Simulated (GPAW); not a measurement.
# rock-salt (TiC)₁₋ₓ(ZrC)ₓ at x = 0.875: the C K absorption edge, part 3 of 3

What does the C K edge look like in rock-salt (TiC)₁₋ₓ(ZrC)ₓ at x = 0.875?

GPAW 26.7.0; X-ray absorption from dipole matrix elements to empty bands, plane-wave PAW LDA.

So far. Step 5 (Spectrum with XCH, C atom 2): Main maxima below 24 eV (height): 4.1 eV (1.87), 9.1 eV (1.62) and 12.8 eV (1.33). A K edge sees empty p states; the first features are C p mixed into the empty d states of the Ti and Zr neighbours, and the broad ones above probably into the cations' higher empty bands. Step 5 (Spectrum with XCH, C atom 2): The total-energy difference is 284.86 eV.

## 7. Spectrum with XCH, Ti atom 15

The holes are 6.6 Å apart. The excited electron is kept in the cell, where it fills the lowest empty states and screens the hole. After the field has converged, empty bands are computed with the density fixed and the dipole matrix elements are summed.

The absorber has 3 C at 2.28 Å and 3 C at 2.29 Å (octahedral).

xas.py

```python
import numpy as np
from ase import Atoms
from ase.parallel import parprint, paropen
from gpaw import GPAW, PW, FermiDirac, Mixer, MixerDif, setup_paths
from gpaw.test import gen
setup_paths.insert(0, '.')
gen('Ti', name='fch1s', xcname='LDA', corehole=(1, 0, 1), write_xml=True)
from gpaw.mpi import world
world.barrier()

atoms = Atoms('ZrCZrCZrCZrCZrCZrCZrCTiC',
    cell=[[0, 4.6535, 4.6535],
     [4.6535, 0, 4.6535],
     [4.6535, 4.6535, 0]],
    scaled_positions=[[0.0004196, 0.999814, 0.0001349],
     [0.7456658, 0.2543708, 0.2546899],
     [0.9999792, 0.9998209, 0.5004089],
     [0.7456727, 0.2542605, 0.746111],
     [0.0001255, 0.5000511, 0.0000993],
     [0.7462647, 0.7457804, 0.2540541],
     [0.0001548, 0.4998949, 0.5001351],
     [0.7501038, 0.749552, 0.7500108],
     [0.5003936, 0.9996588, 0.0003247],
     [0.2503079, 0.249499, 0.2503131],
     [0.5003639, 0.9995407, 0.5002084],
     [0.2551138, 0.2546258, 0.7449603],
     [0.5003431, 0.4998504, 0.9999395],
     [0.2547676, 0.7450322, 0.2552202],
     [0.4994896, 0.4995689, 0.5001358],
     [0.2543507, 0.7457716, 0.7461569]],
    pbc=True)
atoms.calc = calc = GPAW(legacy_gpaw=True, mode=PW(500, force_complex_dtype=True), xc='LDA', setups={14: 'fch1s'},
    kpts={'size': (4, 4, 4), 'gamma': True}, occupations=FermiDirac(0.1),
    charge=-1, mixer=Mixer(0.1, 5, 50), maxiter=150,
    convergence={'density': 0.0001, 'eigenstates': 1e-6}, txt='scf.txt')
energy = atoms.get_potential_energy() + calc.get_reference_energy()
ef = calc.get_fermi_level()
out = dict(energy=energy, fermi=ef, forces=atoms.get_forces().tolist())
parprint(f'all-electron energy {energy:.4f} eV, Fermi level {ef:.4f} eV')
ev = np.array([[calc.get_eigenvalues(k, s) for k in range(len(calc.get_ibz_k_points()))] for s in range(calc.get_number_of_spins())])
out['homo'], out['lumo'], out['counts'] = ev[ev < ef].max(), ev[ev > ef].min(), sorted(set((ev < ef).sum((0, 2)).tolist()))
out['filled'] = (ev[:, 0] < ef).sum(1).tolist()

from ase.units import Ha
from gpaw.xas import dipole_matrix_elements
nb = int(calc.get_number_of_electrons() / 2) + 145
top, nb = nb, nb + 8 + nb // 12
nscf = calc.fixed_density(kpts={'size': (6, 6, 6), 'gamma': True}, nbands=nb,
    convergence={'bands': top, 'eigenstates': 5e-3}, maxiter=60, txt='nscf.txt')
cell = atoms.cell.array
ops = [cell.T @ U.T @ np.linalg.inv(cell.T) for U in nscf.wfs.kd.symmetry.op_scc]
E = np.arange(-6, 30, 0.1)
fwhm = np.interp(E, [4, 25], [0.94, 3.5])
Y, X, zero, highest = 0, 0, 1e9, 1e9
for spin in range(nscf.get_number_of_spins()):
    wfs = nscf.wfs
    mine = wfs.bd.get_slice()  # this rank's bands
    A = dipole_matrix_elements(wfs.setups[14])
    eps = np.zeros((wfs.kd.nibzkpts, nb))
    d = np.zeros((3, A.shape[1], wfs.kd.nibzkpts, nb), complex)
    for kpt in wfs.kpt_u:
        if kpt.s == spin and 14 in kpt.P_ani:
            eps[kpt.k, mine] = kpt.eps_n * Ha
            d[:, :, kpt.k, mine] = (kpt.weight * wfs.nspins / 2) ** 0.5 * np.inner(A, kpt.P_ani[14])
    world.sum(eps)
    world.sum(d)
    T = np.einsum('amkn,bmkn->abkn', d, d.conj()).real
    T = sum(np.einsum('ai,ijkn,bj->abkn', R, T, R) for R in ops) / len(ops)
    empty = eps > ef
    zero, highest = min(zero, eps[empty].min()), min(highest, eps[:, top - 1].min())
    lines = [(eps, T, empty)] if spin == 0 else lines + [(eps, T, empty)]
for eps, T, empty in lines:
    f = np.einsum('aakn->akn', T).reshape(3, -1)
    x = eps.ravel() - zero
    w = np.interp(x, E, fwhm) / 2.35482
    g = np.exp(-0.5 * ((E[:, None] - x) / w) ** 2) / (w * (2 * np.pi) ** 0.5)
    Y = Y + (f * empty.ravel()) @ g.T
    X = X + (f * ~empty.ravel()) @ g.T
out.update(E=E.round(2).tolist(), xas=Y.tolist(), xes=X.tolist(), zero=zero, valid=highest - zero, nk=len(eps), nb=nb)
for i in range(0, len(E), 10):
    parprint(f'{E[i]:7.2f}', *(f'{v:10.3e}' for v in Y[:, i]))
import json
with paropen('out.json', 'w') as f:
    json.dump(out, f)
```

Run with:

```
$ OMP_NUM_THREADS=1 mpirun -n 4 gpaw python xas.py
```

Numbers of over 12 decimals in the logs are rounded to 6 here.

The program printed:

```text
Input parameters:
  charge: -1
  convergence: {density: 0.0001,
                eigenstates: 1e-06}
  kpts: {gamma: True,
         size: (4, 4, 4)}
  maxiter: 150
  mixer: {backend: pulay,
          beta: 0.1,
          method: separate,
          nmaxold: 5,
          weight: 50}
  mode: {ecut: 500.0,
         force_complex_dtype: True,
         name: pw}
  occupations: {fixmagmom: False,
[...]
*d    :     0.333350
--------------------------------

Diagonalizing with gridspacing h=0.050

state   all-electron     PAW
-------------------------------
3s:      -2.983269    -2.983558
3p:      -2.108060    -2.108705
3d:      -0.666650    -0.667242
*f:                   -0.026873
-------------------------------
all-electron energy -711020.3377 eV, Fermi level 10.2840 eV
[...]
28.00  5.742e-07  5.776e-07  5.760e-07
  29.00  6.024e-07  6.058e-07  6.042e-07
[key lines of the parts left out:]
Converged after 19 iterations.
Dipole moment: (0.107537, -0.183707, 0.078155) |e|*Ang
Free energy:   -172.440193
Fermi level: 10.28396
```

Elapsed: 14 min, on 4 MPI ranks of Arm Neoverse V2, shared host; peak memory 1.3 GiB; 57 min of CPU time.

The Ti K spectrum, Ti atom 15, excited-electron core hole (neutral cell) (energy from the lowest empty level; intensity scaled to a mean of 1 over the first 20 eV):

| E (eV) | intensity |
| --- | --- |
| -2.0 | 0.00 |
| -1.0 | 0.00 |
| 0.0 | 0.11 |
| 1.0 | 0.07 |
| 2.0 | 0.08 |
| 3.0 | 0.09 |
| 4.0 | 0.16 |
| 5.0 | 0.21 |
| 6.0 | 0.50 |
| 7.0 | 0.68 |
| 8.0 | 0.72 |
| 9.0 | 0.78 |
| 10.0 | 0.83 |
| 11.0 | 0.93 |
| 12.0 | 1.52 |
| 13.0 | 2.34 |
| 14.0 | 2.42 |
| 15.0 | 2.17 |
| 16.0 | 1.96 |
| 17.0 | 1.53 |
| 18.0 | 1.15 |
| 19.0 | 1.13 |
| 20.0 | 1.23 |
| 21.0 | 1.25 |
| 22.0 | 1.23 |
| 23.0 | 1.19 |
| 24.0 | 1.13 |
| 25.0 | 1.09 |
| 26.0 | 1.11 |
| 27.0 | 1.20 |
| 28.0 | 1.31 |
| 29.0 | 1.37 |

Main maxima below 29 eV (height): 0.3 eV (0.14), 13.6 eV (2.48) and 20.7 eV (1.25). A K edge sees empty p states. The first eV above the zero hold little dipole weight, as the lowest empty bands are of d character; the main edge, of 4p character, rises through 0.6 near 6 eV above the zero.

The total-energy difference is 4970.31 eV. One term is added: -22.68 eV, since the hole is spin-paired here and a spin-polarised one costs that much less in the free atom (computed apart). The photon energy is then 4947.63 eV. The tabulated edge of the element is 4966 eV. The functional leaves an error in such absolute values: in the free atom LDA prices this hole 13.2 eV below PBE (computed apart), and PBE is itself good to a few eV.

## 8. Summary of results

```
absorber and edge                               : C K, atom 2 of the ground-state input (counted from 1)
surroundings                                    : 1 Ti at 2.28 Å, 4 Zr at 2.33 Å and 1 Zr at 2.37 Å (distorted octahedral)
highest intensity below 16 eV                   : 4.1 eV above the zero, height 1.87
photon energy of the zero, with the added terms : 278.2 eV (raw 284.9 eV; LDA puts this hole about 3 eV below PBE, itself good to a few eV)
```

In words: The C K edge of atom 2, with 1 Ti at 2.28 Å, 4 Zr at 2.33 Å and 1 Zr at 2.37 Å (distorted octahedral), has its highest intensity of the first 16 eV at 4.1 eV above the zero, near 282 eV in photon energy (LDA puts this hole about 3 eV below PBE, itself good to a few eV), 1.9 times the mean level of the first 20 eV (Gaussian full width 0.9 eV up to 4 eV, rising linearly to 3.5 eV at 25 eV). At the C K edge of atom 2 polarisation matters most near 3.7 eV, where the curves differ by 2.2 on this scale.

[Banner, clock and machine lines of the logs are left out without a mark of their own.]

[Logs are printed without paths, hosts, clocks, repeated set-up lines and the standing remarks that a program may print on its own settings, such as how far it seeks lower states.]

[Hosts, paths, dates, database ids (printed as entryN), source tags and the programs' standing remarks are cut or masked in the printed files.]

[Lists of maxima count a maximum above −3 eV only where it reaches 4 % of the highest in the window and stands out from its surroundings by 2 % of it (1.5 % where it reaches 55 %); shoulders and weaker maxima are passed over, and of the rest the first, up to two pre-edge ones and the few strongest are named.]
